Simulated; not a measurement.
# Calculated records

```cif
data_layn2
_symmetry_space_group_name_H-M 'P4mm'
_symmetry_Int_Tables_number 99
_cell_length_a 4.3143
_cell_length_b 4.3143
_cell_length_c 3.5512
_cell_angle_alpha 90.000
_cell_angle_beta 90.000
_cell_angle_gamma 90.000
_cell_volume 66.10
loop_
_atom_site_label
_atom_site_type_symbol
_atom_site_symmetry_multiplicity
_atom_site_Wyckoff_symbol
_atom_site_fract_x
_atom_site_fract_y
_atom_site_fract_z
_atom_site_occupancy
La1 La 1 b 0.50000 0.50000 0.27975 1
Y1 Y 1 a 0.00000 0.00000 0.76287 1
N1 N 2 c 0.50000 0.00000 0.97869 1
_calc_subject 'LaYN2 (built on the sites of a database entry of LaN): relaxing the cell for a phonon run'
_calc_method 'DFT PBEsol, scalar-relativistic, plane waves, PAW'
_calc_program 'unnamed code'
_calc_settings_of_one_run 'cutoff 420 eV, 6×6×6 k-mesh, fixed occupations'
_calc_cost '4 runs, 17 s in all on 8 threads of Arm Neoverse V1, shared host (the runs of this entry)'
_calc_notes 'The structure was built from a prototype and need not be the compound’s stable phase. Spin-orbit coupling is left out, which can matter for the heavy elements here. The starting cell was built on a prototype and not taken from a measurement, so the phase need not exist.'
_calc_space_group_after_relaxation_within_0p01_a 'P4mm'
_calc_lattice_constant_a '4.314 Å'
_calc_lattice_constant_b '4.314 Å'
_calc_lattice_constant_c '3.551 Å'
_calc_volume_per_atom '16.5 Å³'
_calc_gap_on_the_k_mesh '1.04 eV'
```

[Logs are printed without paths, hosts, clocks, repeated set-up lines and the standing remarks that a program may print on its own settings, such as how far it seeks lower states.]

[Hosts, paths, dates, database ids (printed as entryN), source tags and the programs' standing remarks are cut or masked in the printed files.]
